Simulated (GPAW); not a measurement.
Records of electronic-structure calculations.

```cif
data_cu4ho
_symmetry_space_group_name_H-M 'P 1'
_symmetry_Int_Tables_number 1
_cell_length_a 2.5527
_cell_length_b 2.5527
_cell_length_c 26.5550
_cell_angle_alpha 90.000
_cell_angle_beta 90.000
_cell_angle_gamma 60.000
_cell_volume 149.85
loop_
_atom_site_label
_atom_site_type_symbol
_atom_site_fract_x
_atom_site_fract_y
_atom_site_fract_z
_atom_site_occupancy
Cu1 Cu 0.00000 0.00000 0.33892 1
Cu2 Cu 0.33333 0.33333 0.41741 1
Cu3 Cu 0.66667 0.66667 0.49700 1
Cu4 Cu 0.00000 0.00000 0.57560 1
O5 O 0.33333 0.33333 0.62787 1
H6 H 0.33333 0.33333 0.66453 1
_calc_subject 'OH/Cu(111): work function by functional and basis'
_calc_method 'GPAW, PAW setups; slab in vacuum (and 2 further levels or steps)'
_calc_program 'GPAW 26.7.0'
_calc_settings_of_one_run 'mode pw, cutoff 500 eV, PBE, k mesh (14, 14), fermi-dirac smearing, smearing width 0.1 eV, nbands 160, dipole on, probe 6.8 Å'
_calc_cost '10 runs, 75 min in all on 1 thread of Arm Neoverse V1, shared host (the runs of this entry)'
_calc_notes 'This run has no spin polarisation, although Cu can carry a moment. The in-plane lattice was kept as typed, which isn’t the functional’s own and leaves some strain; spin-orbit coupling and temperature are left out.'
_calc_work_function_upper_and_lower_face '2.503 and 4.827 eV'
_calc_dipole_along_the_normal '0.0723 e Å'
```

[Logs are printed without paths, hosts, clocks, repeated set-up lines and the standing remarks that a program may print on its own settings, such as how far it seeks lower states.]

[Hosts, paths, dates, database ids (printed as entryN), source tags and the programs' standing remarks are cut or masked in the printed files.]
